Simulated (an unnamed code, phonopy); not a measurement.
```
TaSb (hypothetical, P-6m2): phonons against volume
1.0
     3.59574    0.00000    0.00000
    -1.79787    3.11400    0.00000
     0.00000    0.00000    3.79983
Ta Sb
1 1
Direct
  0.33333 0.66667 0.50000
  0.00000 0.00000 0.00000
# method: DFT PBE, scalar-relativistic, plane waves, PAW
# program: the unnamed code and phonopy 4.10.0
# settings of one run: cutoff 420 eV, 15×15×12 k-mesh, Methfessel-Paxton occupations, smearing width 0.15 eV, 3×3×4 q-mesh
# cost: 15 runs, 35 min in all on 4 threads of Intel Xeon Platinum 8559C (Emerald Rapids), shared host (the runs of this entry)
# notes: The structure was built from a prototype and need not be the compound’s stable phase. The program’s warnings: phonon interpolation lacks quadrupole term. The fit leaves out the electrons’ free energy, which adds to C_P and to the expansion of a metal at high temperature.
# volume expansion coefficient at 300 K: 21.76 1e-6/K
# isothermal bulk modulus at 300 K: 120.7 GPa
# C_P at 300 K: 24.16 J/mol-atom/K
# Grüneisen parameter at 300 K: 1.417
# mean mode Grüneisen parameter at 300 K: 1.41
```

[Logs are printed without paths, hosts, clocks, repeated set-up lines and the standing remarks that a program may print on its own settings, such as how far it seeks lower states.]

[Hosts, paths, dates, database ids (printed as entryN), source tags and the programs' standing remarks are cut or masked in the printed files.]

[A step with changed settings may run another functional than the one named; its input shows which.]
